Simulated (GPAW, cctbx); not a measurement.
## How far are the atoms of Zr4CN3 from free atoms?

Question: by how much does bonding change the structure factors of Zr4CN3?

The cell is our own: ordered rocksalt alloy in the eight-atom cube, 1 of 4 N sites given to C. All numbers below are calculated.

## Step 1: Find the equilibrium geometry

The density hangs on the geometry, so cell and atoms are relaxed first, with the symmetry held. The cutoff is set higher than for the density because stress converges slowly with plane waves.

Settings: GPAW 26.7.0, PBE, 900 eV, 5×5×5 k-points, Fermi–Dirac width 0.1 eV, BFGS to 0.02 eV/Å.

```text
cell
1.0
     4.627500000    0.000000000    0.000000000
     0.000000000    4.627500000    0.000000000
     0.000000000    0.000000000    4.627500000
C Zr N
1 4 3
Direct
0.000000000 0.000000000 0.000000000
0.500000000 0.000000000 0.000000000
0.500000000 0.500000000 0.500000000
0.000000000 0.000000000 0.500000000
0.000000000 0.500000000 0.000000000
0.000000000 0.500000000 0.500000000
0.500000000 0.000000000 0.500000000
0.500000000 0.500000000 0.000000000
```

```console
$ OMP_NUM_THREADS=1 mpirun -n 4 gpaw python run.py > gpaw.log
```

```text
BFGS:    0      -76.946488        0.175856
BFGS:    1      -76.947678        0.158391
BFGS:    2      -76.951949        0.000037
cell  4.6129 4.6129 4.6129  90.00 90.00 90.00
volume 98.157 A^3, largest force 0.000 eV/A, largest stress 0.00 GPa
```

After 2 steps the volume has changed by -0.9 % and the energy by -0.005 eV; the largest stress left is 0.00 GPa. It took 47 s on 4 cores of AMD EPYC 7B13 (Zen 3) (shared host), peak memory 1 GiB.

Relaxed structure: Pm-3m (no. 221), a = 4.6129 Å, b = 4.6129 Å, c = 4.6129 Å, α = 90.00°, β = 90.00°, γ = 90.00°.

| atom | mult. | x | y | z |
| --- | --- | --- | --- | --- |
| Zr1 | 3 | 1/2 | 0 | 0 |
| Zr2 | 1 | 1/2 | 1/2 | 1/2 |
| N1 | 3 | 0 | 1/2 | 1/2 |
| C1 | 1 | 0 | 0 | 0 |

## Step 2: The all-electron density

X-rays see the whole electron density, so the PAW density is rebuilt with its core regions. Subtracting spherical free atoms from the same code cancels the cores and leaves the deformation density Δρ, the part due to bonding.

Settings: PBE, 600 eV, 7×7×7 k-points, Fermi–Dirac width 0.1 eV; primitive cell of 8 atoms.

```console
$ OMP_NUM_THREADS=1 mpirun -n 4 gpaw python run.py > gpaw.log
```

```text
|iter:   1|       0s |  -84.038959 | +0.53 |       |
|iter:   2|       1s |  -81.624157 | -0.64 | -0.86 |
|iter:   3|       2s |  -76.267009 | +0.08 | -0.93 |
...
|iter:  15|      16s |  -76.308745c| -6.70 | -6.19c|
|iter:  16|      17s |  -76.308745c| -7.10 | -6.05c|
|iter:  17|      18s |  -76.308745c| -7.42c| -6.47c|
```

```text
grid (54, 54, 54)  electrons 187.000  moved by bonding 2.049 e
deformation density beyond 0.5 A of the nuclei: max 0.124, min -0.067 e/A^3
atom        x       y       z   Voronoi charge  moment
Zr1    0.5000  0.0000  0.0000      0.439       0.00
Zr2    0.5000  0.5000  0.5000      0.452       0.00
Zr3    0.0000  0.0000  0.5000      0.438       0.00
Zr4    0.0000  0.5000  0.0000      0.439       0.00
N 5    0.0000  0.5000  0.5000     -0.403       0.00
N 6    0.5000  0.0000  0.5000     -0.403       0.00
N 7    0.5000  0.5000  0.0000     -0.403       0.00
C 8    0.0000  0.0000  0.0000     -0.558       0.00
mean inner potential of superposed free atoms 27.348 V
total magnetic moment 0.000 muB
```

Deformation density in a plane through the shortest contact of the Zr atom at the origin, in 0.01 e/Å³ (clipped at ±99); x from -1.6 to 3.9 Å, y from 2.4 down to -2.4 Å:

```text
 -5  -1  10  11   .   .  12   8  -3  -6   .   .  -6  -4   3  11
 -4  -1   8  10   .   .  10   6  -3  -4   .   .  -4  -4   3  10
 -6  -2   3   9  11  10   8   1  -4  -5  -4  -5  -5  -5   0   6
 -2  -3  -2   0   2   2   0  -2  -3  -2   0   0  -1  -3  -3  -1
  4  -1  -5  -5  -3  -4  -6  -4   0   6  10  10   8   2  -3  -6
 10   2  -5  -3   .  -3  -3  -4   4  10   9   .  10   7  -2  -4
 11   4  -3  -4   .   .  -4  -3   7  11   .   .  11  10  -1  -3
 10   2  -5  -3   .  -3  -3  -4   4  10   9   .  10   7  -2  -4
  4  -1  -5  -5  -3  -4  -6  -4   0   6  10  10   8   2  -3  -6
 -2  -3  -2   0   2   2   0  -2  -3  -2   0   0  -1  -3  -3  -1
 -6  -2   3   9  11  10   8   1  -4  -5  -4  -5  -5  -5   0   6
 -4  -1   8  10   .   .  10   6  -3  -4   .   .  -4  -4   3  10
 -5  -1  10  11   .   .  12   8  -3  -6   .   .  -6  -4   3  11
```

Atoms in or within 0.15 Å of the plane: Zr (0.0, 0.0), Zr (2.3, 2.3), Zr (2.3, -2.3), N (2.3, 0.0), N (0.0, 2.3), N (0.0, -2.3) Å. Dots mark points within about 0.45 Å of a nucleus; large values next to them are atomic features.

C gains most (-0.56 e) and Zr loses most (+0.44 e), in averages over each element's sites, which isn't the order of electronegativity: valence and coordination count too, and Voronoi cells cut space at the midplane whatever the atoms' sizes. Such charges fall far short of formal ones, since overlapping free atoms already put density on their neighbours. Along the shortest contact from the Zr atom at the map's origin, Zr–N at 2.31 Å, Δρ is +0.01 e/Å³ at the midpoint and highest, +0.11, 1.70 Å from Zr (points within 0.5 Å of a nucleus left out): little sits at the middle, as in a polar contact, whose build-up shifts to the more electronegative atom. At the midpoints of other shortest contacts it is +0.04 (Zr–C, 2.31 Å), -0.03 (Zr–Zr, 3.26 Å) and -0.02 (N–C, 3.26 Å) e/Å³. Point values carry grid noise of about 0.01 e/Å³. The run needed 17 iterations, 30 s.

## Step 3: From the density to structure factors

The Fourier components of Δρ, added to those of the free atoms, give the static X-ray structure factors; the Mott–Bethe relation turns them into the Fourier components V of the potential that fast electrons feel.

```text
static structure factors of the conventional cell: F in electrons, V (Mott-Bethe) in volts
   h  k  l      d  |F| table  |F| free   |F| DFT   change   |V| free  |V| DFT  change %
   0  1  0  4.6129     1.079     1.065     0.940   -0.124     0.064    0.059     -8.1
   0  1  1  3.2618     1.073     1.050     0.978   -0.072     0.025    0.011    -56.5
   1  1  1  2.6633   109.713   109.720   108.285   -1.435     7.711    8.186      6.2
   0  2  0  2.3064   138.694   138.528   139.316    0.788    12.041   11.845     -1.6
   0  2  1  2.0630     0.894     0.879     0.930    0.051     0.024    0.014    -41.9
   1  2  1  1.8832     0.826     0.815     0.888    0.073     0.031    0.019    -39.5
   0  2  2  1.6309   119.288   119.336   119.398    0.062     8.404    8.396     -0.1
   1  2  2  1.5376     0.648     0.643     0.681    0.038     0.039    0.035    -10.7
   0  3  0  1.5376     0.648     0.643     0.665    0.022     0.039    0.037     -6.1
   0  3  1  1.4587     0.598     0.594     0.616    0.022     0.040    0.038     -5.4
   1  3  1  1.3908    89.458    89.587    89.878    0.291     3.921    3.895     -0.7
   2  2  2  1.3316   107.178   107.367   107.232   -0.134     6.594    6.605      0.2
   0  3  2  1.2794     0.471     0.469     0.449   -0.020     0.041    0.042      3.8
   1  3  2  1.2328     0.435     0.435     0.425   -0.010     0.040    0.041      1.7
```

The largest X-ray change is -1.44 e on 111, 1.3 % of |F|. For electrons V goes as (Z − F)/g², so a change of F counts against Z − F, which is small at low angle and wherever the atoms' terms cancel: |V| of 111 moves by +6.2 % (7.71 to 8.19 V) against -1.3 % in |F|. The last three rows change by 0.13 e or less, against 1.44 e at the top: the effect is concentrated at low angle. The tabulated Hartree–Fock atoms differ from the free DFT atoms by up to 0.19 e, so the choice of reference atom matters too.

## Step 4: Answer

Bonding moves 2.05 e in the primitive cell of Zr4CN3 and changes the structure factors of the conventional cell in the table above by at most 1.44 e (111, 1.3 %). The shortest bond, Zr–N, has Δρ = +0.01 e/Å³ at its midpoint, low for a shared bond; with the charge transfer this is a polar contact. Limits: static density, frozen cores, no spin–orbit coupling.

[Outputs are excerpts: Python notices, other lines and further rows are left out; steps that failed or that the build refused (PBEsol, TPSS) are not shown.]

[Logs are printed without paths, hosts, clocks, repeated set-up lines and the standing remarks that a program may print on its own settings, such as how far it seeks lower states.]
